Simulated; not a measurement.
# Simulated STM of Pd(110)-(3x1)-Br, longbridge site

Aim: Tersoff-Hamann images and vacuum spectra of Pd(110)-(3x1)-Br, longbridge site.

Program: an electronic-structure code. Level of theory: plane-wave DFT, PBE, built-in PAW, in the first sound run; inputs show where later runs differ. Results are calculated unless marked as measured.

## 1. Starting point

The cell holds 16 atoms: 15 Pd and 1 Br. Cell: a = 3.890 Å, b = 8.252 Å, c = 24.288 Å, α = 90.0°, β = 90.0°, γ = 90.0°. Vacuum lies along c.

## 2. Relaxing the slab

The structure is relaxed first, because levels and dipoles at a surface follow the positions of the outer atoms.

Contents of input.yaml:

```yaml
crystal:
  lattice:
    - [3.89, 0.0, 0.0]
    - [0.0, 8.2519361364, 0.0]
    - [0.0, 0.0, 24.2882991516]
  atoms:
    - { symbol: Pd, position: [0.0, 0.0, 0.3499627515] }
    - { symbol: Pd, position: [0.0, 0.33333333, 0.3499627515] }
    - { symbol: Pd, position: [0.0, 0.66666667, 0.3499627515] }
    - { symbol: Pd, position: [0.5, 0.16666667, 0.4065876588] }
    - { symbol: Pd, position: [0.5, 0.5, 0.4065876588] }
    - { symbol: Pd, position: [0.5, 0.83333333, 0.4065876588] }
    - { symbol: Pd, position: [0.0, 0.0, 0.4632125662] }
    - { symbol: Pd, position: [0.0, 0.33333333, 0.4632125662] }
    - { symbol: Pd, position: [0.0, 0.66666667, 0.4632125662] }
    - { symbol: Pd, position: [0.5, 0.16666667, 0.5198374736] }
    - { symbol: Pd, position: [0.5, 0.5, 0.5198374736] }
    - { symbol: Pd, position: [0.5, 0.83333333, 0.5198374736] }
    - { symbol: Pd, position: [0.0, 0.0, 0.5764623809] }
    - { symbol: Pd, position: [0.0, 0.33333333, 0.5764623809] }
    - { symbol: Pd, position: [0.0, 0.66666667, 0.5764623809] }
    - { symbol: Br, position: [0.5, 0.0, 0.6500372485] }
kpoints:
  mp_grid: { grid: [7, 4, 1] }
hamiltonian:
  xc: pbe
scf:
  occupations: { method: fermi_dirac, width: 0.1 }
  convergence: { dr2_threshold: 1.0e-08 }
efield:
  axis: 3
  dipole_correction: true
  ramp_position: 0.97
  ramp_width: 0.06
relax:
  f_tol: 0.015
  max_steps: 90
  constraints: [{ sites: [0, 1, 2, 3, 4, 5] }]
output:
  write_potential: true
  write_density: true
  volumetric_format: npy
```

Started as:

```
> dft run input.yaml --threads 4 --pin off --max-ram 12288MiB --backend cpu --events-out ev --progress --plain --runs-dir out
```

Numbers of over 12 decimals in the logs are rounded to 6 here.

What it wrote:

```text
Engine: dft, aarch64-unknown-linux-gnu
Pseudopotentials: kind: paw
Pseudopotential: Pd, paw, valence charge 18, recommended cutoff 420 eV (normal), Pd.paw
Pseudopotential: Br, paw, valence charge 7, recommended cutoff 420 eV (normal), Br.paw
Functional definition: PBE
  parameter kappa = 0.804
  parameter beta = 0.066725
  exchange = pbe_x(kappa = kappa, mu = beta*pi^2/3)
  correlation = pbe_c(beta = beta)
Crystal: 16 atoms, lattice volume = 779.655 Å³
Basis set: ecut = 420 eV, 15263 PW (Γ), exchange–correlation on 54×120×360 points (8 copies of the dense FFT grid, shifted against one another)
Bands: 167, of which v1, the nominal top of the filled ones, is band 139 counted from 1 (138 counted from 0)
Symmetry: 4 space group operations
Space group: Pmm2 (ITA 25), of the structure as read, at distance tolerance 9.2e-5 Å
k-points: 12 of 28
Non-local potential: Pd, projectors of the file, l = 0: 2, l = 1: 2, l = 2: 2, l = 3: 1
Non-local potential: Br, projectors of the file, l = 0: 2, l = 1: 2, l = 2: 2
PAW form: soft (Blöchl's): semilocal exchange-correlation on the pseudo side does not see the compensation charge
PAW one-centre angular grid: Pd, 590 points (default); XC on 64 Gauss nodes
PAW one-centre angular grid: Br, 110 points (default); XC on 64 Gauss nodes
Initial density: superposition of atomic densities (neutral atoms: chi_scale 0, normalization atom), corrected by the library's trained network
Initial wavefunctions: pseudopotential atomic-orbital guess
Functional: x = pbe(κ = 0.804, μ = 0.219515), c = pbe(β = 0.066725)
SCF iter   1: F=—  HF=-107371.290706 eV  |F-HF|=—  |Δ(HF+E_count)|=         —  Δρ=6.37e-3  dr2=1.72e0  ethr=1.77e-3  p=-0.118 e·Å  D=-2.74e-2 V/Å  ΔV_dip=0.67 eV  dr2_dipole=1.65e-1  V_vac-E_F(+/−)=5.21/4.54 eV  ⟨swp⟩=7.7  Hψ=8821  notcnv=0  defer=84
efield: sawtooth ramp at fractional position 0.9700 (set: `efield.ramp_position`, or a place that a band, a saddle search or an elastic batch's reference lends), width 0.0600; the density the first Hamiltonian is built on has a dipole p = -0.118 e·Å; the dipole correction subtracts the counter field D = -2.74e-2 V/Å, which shifts the + side's vacuum level by +0.67 eV against the − side's; the planar-averaged density in the ramp window peaks in size at 2.2e-6 e/Å³
preconditioner: auto → LDOS  [metal: Δε(μ)=0.015 eV  Ē_g=6.703 eV  σ=0.100 eV  W_gap=0.04  n_scr=168 (ndim 8)  ℏωp=16.7 eV  f_vac=0.625  D(μ)=31.83/eV (n_scr^D=264)  β→1.0]
SCF iter   2: F=—  HF=-107371.260750 eV  |F-HF|=—  |Δ(HF+E_count)|=   3.00e-2  Δρ=4.54e-3  dr2=2.20e-1  ethr=6.20e-4  p=-0.090 e·Å  D=-2.09e-2 V/Å  ΔV_dip=0.51 eV  dr2_dipole=4.92e-4  V_vac-E_F(+/−)=5.37/4.86 eV  ⟨swp⟩=2.3  Hψ=2448  notcnv=0  defer=155
SCF iter   3: F=—  HF=-107371.246069 eV  |F-HF|=—  |Δ(HF+E_count)|=   1.47e-2  Δρ=1.72e-3  dr2=1.25e-1  ethr=7.93e-5  p=-0.105 e·Å  D=-2.44e-2 V/Å  ΔV_dip=0.59 eV  dr2_dipole=2.11e-3  V_vac-E_F(+/−)=5.37/4.78 eV  ⟨swp⟩=2.4  Hψ=2983  notcnv=0  defer=155
SCF iter   4: F=—  HF=-107371.238724 eV  |F-HF|=—  |Δ(HF+E_count)|=   7.35e-3  Δρ=1.12e-3  dr2=1.65e-2  ethr=4.53e-5  p=-0.101 e·Å  D=-2.35e-2 V/Å  ΔV_dip=0.57 eV  dr2_dipole=2.31e-4  V_vac-E_F(+/−)=5.40/4.83 eV  ⟨swp⟩=2.3  Hψ=2550  notcnv=0  defer=155
SCF iter   5: F=—  HF=-107371.238589 eV  |F-HF|=—  |Δ(HF+E_count)|=   1.35e-4  Δρ=4.21e-4  dr2=4.50e-3  ethr=5.94e-6  p=-0.102 e·Å  D=-2.37e-2 V/Å  ΔV_dip=0.57 eV  dr2_dipole=3.36e-4  V_vac-E_F(+/−)=5.41/4.83 eV  ⟨swp⟩=2.8  Hψ=2650  notcnv=0  defer=155
SCF iter   6: F=—  HF=-107371.238582 eV  |F-HF|=—  |Δ(HF+E_count)|=   6.67e-6  Δρ=1.66e-4  dr2=3.82e-4  ethr=1.62e-6  p=-0.103 e·Å  D=-2.38e-2 V/Å  ΔV_dip=0.58 eV  dr2_dipole=6.87e-6  V_vac-E_F(+/−)=5.41/4.83 eV  ⟨swp⟩=2.0  Hψ=2573  notcnv=0  defer=155
SCF iter   7: F=—  HF=-107371.238598 eV  |F-HF|=—  |Δ(HF+E_count)|=   1.62e-5  Δρ=7.35e-5  dr2=8.81e-5  ethr=1.38e-7  p=-0.102 e·Å  D=-2.38e-2 V/Å  ΔV_dip=0.58 eV  dr2_dipole=1.86e-6  V_vac-E_F(+/−)=5.41/4.83 eV  ⟨swp⟩=1.9  Hψ=2615  notcnv=0  defer=155
SCF iter   8: F=—  HF=-107371.238724 eV  |F-HF|=—  |Δ(HF+E_count)|=   1.26e-4  Δρ=3.28e-5  dr2=1.60e-5  ethr=3.18e-8  p=-0.102 e·Å  D=-2.38e-2 V/Å  ΔV_dip=0.58 eV  dr2_dipole=1.02e-7  V_vac-E_F(+/−)=5.41/4.83 eV  ⟨swp⟩=1.3  Hψ=2001  notcnv=0  defer=155
SCF iter   9: F=—  HF=-107371.238537 eV  |F-HF|=—  |Δ(HF+E_count)|=   1.87e-4  Δρ=1.29e-5  dr2=2.96e-6  ethr=5.77e-9  p=-0.102 e·Å  D=-2.37e-2 V/Å  ΔV_dip=0.58 eV  dr2_dipole=1.06e-7  V_vac-E_F(+/−)=5.41/4.83 eV  ⟨swp⟩=2.0  Hψ=2205  notcnv=0  defer=154
SCF iter  10: F=—  HF=-107371.238538 eV  |F-HF|=—  |Δ(HF+E_count)|=   1.11e-6  Δρ=5.29e-6  dr2=4.42e-7  ethr=1.07e-9  p=-0.102 e·Å  D=-2.37e-2 V/Å  ΔV_dip=0.58 eV  dr2_dipole=1.31e-10  V_vac-E_F(+/−)=5.41/4.83 eV  ⟨swp⟩=2.0  Hψ=2539  notcnv=0  defer=154
SCF iter  11: F=—  HF=-107371.238539 eV  |F-HF|=—  |Δ(HF+E_count)|=   6.13e-7  Δρ=1.94e-6  dr2=5.77e-8  ethr=1.60e-10  p=-0.102 e·Å  D=-2.37e-2 V/Å  ΔV_dip=0.58 eV  dr2_dipole=9.10e-10  V_vac-E_F(+/−)=5.41/4.83 eV  ⟨swp⟩=2.1  Hψ=2600  notcnv=0  defer=154
SCF iter  12: F=—  HF=-107371.238539 eV  |F-HF|=—  |Δ(HF+E_count)|=   4.36e-8  Δρ=7.65e-7  dr2=1.15e-8  ethr=2.08e-11  p=-0.102 e·Å  D=-2.37e-2 V/Å  ΔV_dip=0.58 eV  dr2_dipole=4.46e-10  V_vac-E_F(+/−)=5.41/4.83 eV  ⟨swp⟩=2.8  Hψ=2883  notcnv=0  defer=154
SCF iter  13: F=-107371.238539 eV  HF=-107371.238539 eV  |F-HF|=1.77e-8  |Δ(HF+E_count)|=   5.60e-9  Δρ=4.03e-7  dr2=2.57e-9  ethr=3.61e-12  p=-0.102 e·Å  D=-2.37e-2 V/Å  ΔV_dip=0.58 eV  dr2_dipole=9.41e-11  V_vac-E_F(+/−)=5.41/4.83 eV  ⟨swp⟩=8.8  Hψ=11763  notcnv=0
SCF 1 converged in 13 iterations: F = -107371.238539 eV  dr2 = 2.57e-9
  greatest PAW one-centre occupation: 0.999 electrons in one spin orbital (limit 2), on the Pd atom at site 14 (counted from 0), in its partial waves of l = 0
relax step   1: F+E_penalty+E_count = -107371.23853878 eV  Δ(F+E_penalty+E_count) = +0.000e0 eV  max|allowed force component| = 9.079e-1 eV/Å  Δτ_max = 0.0000 Å  (13 SCF iters, accepted)
Initial density: handed on by an earlier stage of this run
Initial wavefunctions: those handed on with the density
iter 1 solved again at ethr=5.95e-4 eV; its pass at ethr=3.10e-3 eV (dr2=1.65e0 eV) is discarded
SCF iter   1: F=—  HF=-107371.539124 eV  |F-HF|=—  |Δ(HF+E_count)|=         —  Δρ=1.13e-2  dr2=1.63e0  ethr=5.95e-4  p=-0.102 e·Å  D=-2.37e-2 V/Å  ΔV_dip=0.58 eV  dr2_dipole=3.41e-1  V_vac-E_F(+/−)=5.41/4.83 eV  ⟨swp⟩=1.2  Hψ=7916  notcnv=0  defer=146
[...]
SCF iter  11: F=-107371.397875 eV  HF=-107371.397875 eV  |F-HF|=2.80e-8  |Δ(HF+E_count)|=   8.32e-8  Δρ=4.09e-7  dr2=2.39e-9  ethr=3.61e-12  p=-0.074 e·Å  D=-1.72e-2 V/Å  ΔV_dip=0.42 eV  dr2_dipole=6.76e-11  V_vac-E_F(+/−)=5.26/4.84 eV  ⟨swp⟩=9.0  Hψ=12241  notcnv=0
SCF 3 converged in 11 iterations: F = -107371.397875 eV  dr2 = 2.39e-9
relax step   3: F+E_penalty+E_count = -107371.39787480 eV  Δ(F+E_penalty+E_count) = -7.243e-3 eV  max|allowed force component| = 2.644e-2 eV/Å  Δτ_max = 0.0280 Å  (11 SCF iters, accepted)
[...]
relax step   4: F+E_penalty+E_count = -107371.39808763 eV  Δ(F+E_penalty+E_count) = -2.128e-4 eV  max|allowed force component| = 2.924e-2 eV/Å  Δτ_max = 0.0111 Å  (10 SCF iters, accepted)
SCF iter   1: F=—  HF=-107371.398385 eV  |F-HF|=—  |Δ(HF+E_count)|=         —  Δρ=2.01e-4  dr2=2.78e-4  ethr=1.09e-6  p=-0.075 e·Å  D=-1.75e-2 V/Å  ΔV_dip=0.42 eV  dr2_dipole=8.67e-7  V_vac-E_F(+/−)=5.26/4.84 eV  ⟨swp⟩=3.0  Hψ=3602  notcnv=0  defer=155
efield: sawtooth ramp at fractional position 0.9700 (set: `efield.ramp_position`, or a place that a band, a saddle search or an elastic batch's reference lends), width 0.0600; the density the first Hamiltonian is built on has a dipole p = -0.075 e·Å; the dipole correction subtracts the counter field D = -1.75e-2 V/Å, which shifts the + side's vacuum level by +0.42 eV against the − side's; the planar-averaged density in the ramp window peaks in size at 2.3e-6 e/Å³
preconditioner: auto → LDOS  [metal: Δε(μ)=0.008 eV  Ē_g=6.743 eV  σ=0.100 eV  W_gap=0.02  n_scr=168 (ndim 8)  ℏωp=16.7 eV  f_vac=0.622  D(μ)=32.17/eV (n_scr^D=264)  β→1.0]
SCF iter   2: F=—  HF=-107371.398345 eV  |F-HF|=—  |Δ(HF+E_count)|=   3.96e-5  Δρ=1.22e-4  dr2=1.82e-4  ethr=1.00e-7  p=-0.075 e·Å  D=-1.74e-2 V/Å  ΔV_dip=0.42 eV  dr2_dipole=2.19e-7  V_vac-E_F(+/−)=5.26/4.84 eV  ⟨swp⟩=2.9  Hψ=4385  notcnv=0  defer=155
SCF iter   3: F=—  HF=-107371.398306 eV  |F-HF|=—  |Δ(HF+E_count)|=   3.95e-5  Δρ=3.30e-5  dr2=2.37e-5  ethr=6.58e-8  p=-0.075 e·Å  D=-1.74e-2 V/Å  ΔV_dip=0.42 eV  dr2_dipole=5.83e-8  V_vac-E_F(+/−)=5.26/4.84 eV  ⟨swp⟩=2.8  Hψ=3386  notcnv=0  defer=155
SCF iter   4: F=—  HF=-107371.398438 eV  |F-HF|=—  |Δ(HF+E_count)|=   1.32e-4  Δρ=1.61e-5  dr2=3.75e-6  ethr=8.54e-9  p=-0.075 e·Å  D=-1.74e-2 V/Å  ΔV_dip=0.42 eV  dr2_dipole=6.51e-9  V_vac-E_F(+/−)=5.26/4.84 eV  ⟨swp⟩=2.8  Hψ=2896  notcnv=0  defer=155
SCF iter   5: F=—  HF=-107371.398224 eV  |F-HF|=—  |Δ(HF+E_count)|=   2.14e-4  Δρ=6.94e-6  dr2=1.30e-6  ethr=1.35e-9  p=-0.075 e·Å  D=-1.74e-2 V/Å  ΔV_dip=0.42 eV  dr2_dipole=3.47e-14  V_vac-E_F(+/−)=5.26/4.84 eV  ⟨swp⟩=2.2  Hψ=2760  notcnv=0  defer=155
SCF iter   6: F=—  HF=-107371.398224 eV  |F-HF|=—  |Δ(HF+E_count)|=   5.05e-7  Δρ=3.08e-6  dr2=1.47e-7  ethr=4.71e-10  p=-0.075 e·Å  D=-1.74e-2 V/Å  ΔV_dip=0.42 eV  dr2_dipole=2.21e-10  V_vac-E_F(+/−)=5.26/4.84 eV  ⟨swp⟩=1.2  Hψ=1973  notcnv=0  defer=155
SCF iter   7: F=—  HF=-107371.398224 eV  |F-HF|=—  |Δ(HF+E_count)|=   8.34e-8  Δρ=1.33e-6  dr2=2.78e-8  ethr=5.32e-11  p=-0.075 e·Å  D=-1.74e-2 V/Å  ΔV_dip=0.42 eV  dr2_dipole=7.22e-10  V_vac-E_F(+/−)=5.26/4.84 eV  ⟨swp⟩=2.4  Hψ=2709  notcnv=0  defer=155
SCF iter   8: F=-107371.398224 eV  HF=-107371.398224 eV  |F-HF|=1.22e-8  |Δ(HF+E_count)|=   3.96e-8  Δρ=5.76e-7  dr2=5.83e-9  ethr=3.61e-12  p=-0.075 e·Å  D=-1.74e-2 V/Å  ΔV_dip=0.42 eV  dr2_dipole=1.12e-10  V_vac-E_F(+/−)=5.26/4.84 eV  ⟨swp⟩=9.0  Hψ=11910  notcnv=0
SCF 5 converged in 8 iterations: F = -107371.398224 eV  dr2 = 5.83e-9
relax step   5: F+E_penalty+E_count = -107371.39822428 eV  Δ(F+E_penalty+E_count) = -1.366e-4 eV  max|allowed force component| = 1.408e-3 eV/Å  Δτ_max = 0.0043 Å  (8 SCF iters, accepted)
NSCF: frozen V_eff on 12 k-points
the search or the solves at the SCF's close seem to have found levels that the self-consistency loop had missed (the run counts 1). By its estimate they hold under 1e-12 electrons; where the run keeps them, the occupations were computed again with them
SCF converged after 8 iterations
Free energy (F): -107371.398224 eV
Harris-Foulkes:  -107371.398224 eV  (|F-HF|=1.22e-8)
Internal energy: -107370.373501 eV  (E = F + TS)
E sigma→0 (E₀):  -107370.885863 eV
Entropy (-TS):   -1.024723 eV (-64.045 meV/atom)
Fermi energy:    2.344985 eV
Dipole field:    D = -0.017370 V/Å  (p = -0.074840 e·Å, saw-weighted, corrected)
Work function:   Φ+ = 5.2587 eV   Φ− = 4.8368 eV
Levels:          The Fermi level and band energies are counted from a zero that moves with the ramp; work functions are not
--- Per-component energies (eV) ---
  E_band       = -6709.225782
  E_kinetic    = 7830.685783
  E_local      = -456511.873667  (includes V_loc(G=0)·N_el)
  E_nonlocal   = 3336.120834
  E_hartree    = 223430.516918
  E_xc         = -2782.058014
  E_vxc        = -3260.326355  (∫ρ·V_xc dr)
  E_paw        = -58505.750019  (= ΣΔE_a)
  E_vpaw       = -4961.396837  (= ΣTr[D̂ρ^β])
  E_aug_tail   = 0.003300  (compensation charges beyond the density's cutoff)
  E_efield     = 0.000650  (sawtooth field / dipole correction)
  E_vefield    = -3.486978  (∫n·V_field dr)
  E_ewald      = 175831.980715
  E_smearing   = -1.024723  (= −TS)
  E_closure    = 0.000000  (closes the sum)
  Σ components = -107371.398224   (vs F -107371.398224, Δ=0.00e0)
--- Forces (eV/Å), atoms counted from 1 ---
  atom   1  Pd     0.00000000     0.00000000     0.22025136
  atom   2  Pd     0.00000000    -0.01463528     0.26344892
  atom   3  Pd     0.00000000     0.01463528     0.26344892
  atom   4  Pd     0.00000000    -0.05822095    -0.20504298
  atom   5  Pd     0.00000000     0.00000000    -0.33820366
  atom   6  Pd     0.00000000     0.05822095    -0.20504298
  atom   7  Pd     0.00000000     0.00000000    -0.00027867
  atom   8  Pd     0.00000000     0.00035191     0.00140777
  atom   9  Pd     0.00000000    -0.00035191     0.00140777
  atom  10  Pd     0.00000000     0.00020058    -0.00024093
  atom  11  Pd     0.00000000     0.00000000     0.00021226
  atom  12  Pd     0.00000000    -0.00020058    -0.00024093
  atom  13  Pd     0.00000000     0.00000000    -0.00029361
  atom  14  Pd     0.00000000    -0.00018393    -0.00073467
  atom  15  Pd     0.00000000     0.00018393    -0.00073467
  atom  16  Br     0.00000000     0.00000000     0.00063925
  max |Σ_I F_I| component: 3.18e-6 eV/Å
--- Band table (eV; the first three rows and the last of 12) ---
  k-point 0: bands = [... 135 lower, 2.1589, 2.2220, 2.2514, 2.3799, 2.3861, 2.4095, 2.4917, 2.5129, ... 24 higher]
  k-point 1: bands = [... 135 lower, 2.1878, 2.2600, 2.3428, 2.3789, 2.4085, 2.5443, 2.5759, 2.7302, ... 24 higher]
  k-point 2: bands = [... 135 lower, 2.1756, 2.2184, 2.3694, 2.4643, 2.5024, 2.5787, 2.5862, 2.7370, ... 24 higher]
  k-point 11: bands = [... 135 lower, 2.2845, 2.2957, 2.3710, 2.4186, 2.4349, 2.5550, 3.3625, 3.3884, ... 24 higher]
--- Relaxed structure (5 steps of the walk, 5 accepted, 0 SCFs on fresh bases) ---
  F+E_penalty+E_count = -107371.39822428 eV   max|allowed force component| = 1.408e-3 eV/Å
  atoms:
    - { symbol: Pd, position: [0.0, 0.0, 0.3499627515] }
    - { symbol: Pd, position: [0.0, 0.33333333, 0.3499627515] }
    - { symbol: Pd, position: [0.0, 0.66666667, 0.3499627515] }
    - { symbol: Pd, position: [0.5, 0.16666667, 0.4065876588] }
    - { symbol: Pd, position: [0.5, 0.5, 0.4065876588] }
    - { symbol: Pd, position: [0.5, 0.83333333, 0.4065876588] }
    - { symbol: Pd, position: [0.0, 0.0, 0.465983] }
    - { symbol: Pd, position: [0, 0.333082, 0.464690] }
    - { symbol: Pd, position: [0.0, 0.666918, 0.464690] }
    - { symbol: Pd, position: [0.5, 0.165155, 0.525008] }
    - { symbol: Pd, position: [0.5, 0.5, 0.524136] }
    - { symbol: Pd, position: [0.5, 0.834845, 0.525008] }
    - { symbol: Pd, position: [0.0, 0.0, 0.585900] }
    - { symbol: Pd, position: [0.0, 0.335021, 0.578061] }
    - { symbol: Pd, position: [0.0, 0.664979, 0.578061] }
    - { symbol: Br, position: [0.5, 0.0, 0.652898] }
```

It took 3.8 min on 4 threads of Arm Neoverse V2, shared host; peak memory 2.9 GiB; 14 min of CPU time.

This run has no spin polarisation although its electron count is odd.

Step by step:

| step | energy less that of the first step (eV) | largest force component (eV/Å) |
| --- | --- | --- |
| 1 | 0.0000 | 0.9079 |
| 2 | -0.1521 | 0.1973 |
| 3 | -0.1593 | 0.0264 |
| 4 | -0.1595 | 0.0292 |
| 5 | -0.1597 | 0.0014 |

Forces are held to the 4 operations that the run works with; a distortion that breaks them can't arise in this run.

The atoms that moved most (Å):

| atom | dx | dy | dz | length |
| --- | --- | --- | --- | --- |
| Pd13 | 0.000 | 0.000 | 0.229 | 0.229 |
| Pd10 | 0.000 | -0.012 | 0.126 | 0.126 |
| Pd12 | 0.000 | 0.012 | 0.126 | 0.126 |
| Pd11 | 0.000 | 0.000 | 0.104 | 0.104 |
| Br16 | 0.000 | 0.000 | 0.069 | 0.069 |
| Pd7 | 0.000 | 0.000 | 0.067 | 0.067 |
| Pd15 | 0.000 | -0.014 | 0.039 | 0.041 |
| Pd14 | 0.000 | 0.014 | 0.039 | 0.041 |

This step gave:

| Quantity | Value |
| --- | --- |
| energy at zero smearing | -107370.8859 eV |
| work function, upper face | 5.259 eV |
| work function, lower face | 4.837 eV |
| dipole along the normal | -0.07484 e·Å |
| step between the vacuum levels | 0.4219 eV |

The relaxation took 5 steps and lowered the energy by 0.16 eV; the largest force on the free atoms ends at 0.0014 eV/Å.

The work function of the upper face is 5.26 eV.

(Continued in part 2 of 3.)

[Logs are printed without paths, hosts, clocks, repeated set-up lines and the standing remarks that a program may print on its own settings, such as how far it seeks lower states.]

[Hosts, paths, dates, database ids (printed as entryN), source tags and the programs' standing remarks are cut or masked in the printed files.]
